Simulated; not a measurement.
Records of electronic-structure calculations.

### Σ13 (111) twist boundary in Si (156 atoms): a short ab initio trajectory

The cell holds 156 atoms: 156 Si. Its edges and angles: a = 13.846 Å, b = 13.846 Å, c = 18.565 Å, α = 90.0°, β = 90.0°, γ = 120.0°. It derives from Si (diamond-structure). diamond-structure Si (a = 5.431 A); two grains turned against each other by 27.80 deg about [111]; 1 x 1 coincidence cells, 1 lattice periods a grain, two boundaries a cell, upper grain shifted by [0.67, 0.586] of the boundary cell and opened by 0 A, one atom of each pair nearer than 1.293 A removed; annealed from 600 K for 3 ps and minimised with a classical potential (cell length normal to the plane free). Regions: lower grain, 78 atoms (78 Si); upper grain, 78 atoms (78 Si). The structure's axis is c.

| Item | Value |
| --- | --- |
| method | Kohn-Sham DFT, PBE, PAW (set soft_2), plane waves |
| program | unnamed code |
| settings of one run | cutoff 420 eV, 1×1×1 k-mesh, Gaussian occupations, smearing width 0.025 eV, threads 4, repeats 1×1×1 |
| cost | 3 runs, 17 min in all on 4 threads of Intel Xeon 6975P-C (Granite Rapids), shared host (the runs of this entry) |
| notes | One k-point samples the zone, so gaps and level spacings can miss the band edges. The run spans 0.19 ps, too short for its means to be equilibrium values. The pressure of a single frame lacks the kinetic term, about 0.46 GPa here. The host structure and its lattice constant were typed by rule, without a check against the phase diagram. Only the Γ point is sampled, in a cell whose shortest periodic width is 12 Å, which is coarse for a cell with partly filled levels. |
| mean temperature, second half | 652.8 K |
| temperature swing, second half | 50.57 K |
| slope of the conserved energy against time, by least squares | 0.387 meV/atom/ps |
| free energy per atom | -635.6027 eV/atom |
| density | 2.36 g/cm³ |
| pressure | 0.5647 GPa |
| r.m.s. force component | 0.7234 eV/Å |
| wall time of the 3 DFT runs | 17 min |

Over the second half of 188 fs the temperature averages 653 K with swings of 51 K r.m.s. The conserved energy stays within 0.40 meV/atom, peak to peak. The mean temperature of 653 K lies well off the 900 K of the input, so the thermostat hasn't yet brought the run to equilibrium.

[Hosts, paths, dates, database ids (printed as entryN), source tags and the programs' standing remarks are cut or masked in the printed files.]
